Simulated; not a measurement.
Computed results, one entry a study. Some values are withheld and marked by numbers in brackets.

### GeBr2 (model cell, started as CdI2 type): phonons and vibrational spectra

It takes space group P-3m1 (No. 164, trigonal). Conventional cell: a = 3.974 Å, b = 3.974 Å, c = 6.511 Å, α = 90.00°, β = 90.00°, γ = 120.00°. Nearest to Ge lie 6 Br at 2.80 Å. Nearest to Br lie 3 Ge at 2.80 Å. Farther neighbours and most contacts between anions are not listed.

```
method                                                  : DFT PBEsol, scalar-relativistic, plane waves, PAW
program                                                 : unnamed code
settings of one run                                     : cutoff 420 eV, 9×9×4 k-mesh, 3×3×2 q-mesh, fixed occupations
cost                                                    : 5 runs, 17 min in all on 4 threads of Arm Neoverse N1, shared host (the runs of this entry)
notes                                                   : The structure was built from a prototype and need not be the compound’s stable phase. The program’s warnings: phonon interpolation lacks quadrupole term and vibrations at or below zero. The program warns that the interpolation holds no quadrupole term, so branches close to Γ can be off in this crystal. The starting cell was built on a prototype and not taken from a measurement, so the phase need not exist. These are harmonic frequencies at zero temperature: anharmonic shifts, linewidths and thermal expansion are left out.
space group after relaxation (within 0.01 Å)            : P-3m1
volume per atom                                         : 29.7 Å³
gap on the k-mesh                                       : 2.07 eV
highest optical mode at the zone centre (no LO-TO term) : [1]
top of the zone-centre spectrum with the field          : 212 cm⁻¹
lowest optical zone-centre mode                         : 69.1 cm⁻¹
mean high-frequency dielectric constant                 : 5.72
mean static dielectric constant                         : 34.9
largest Born charge (third of the trace)                : 3.37 e
lowest mode on the q mesh (acoustic modes at Γ apart)   : 7.5 cm⁻¹
highest frequency on the path or at a solved wavevector : 213 cm⁻¹
imaginary modes on the 3×3×2 q mesh                     : none
```

Fill in the bracketed values.

[1] highest optical mode at the zone centre (no LO-TO term) (GeBr2 (model cell, started as CdI2 type)): 199 cm⁻¹. Without the field, the optical modes at Γ span 69 to 199 cm⁻¹.

[Logs are printed without paths, hosts, clocks, repeated set-up lines and the standing remarks that a program may print on its own settings, such as how far it seeks lower states.]

[Hosts, paths, dates, database ids (printed as entryN), source tags and the programs' standing remarks are cut or masked in the printed files.]
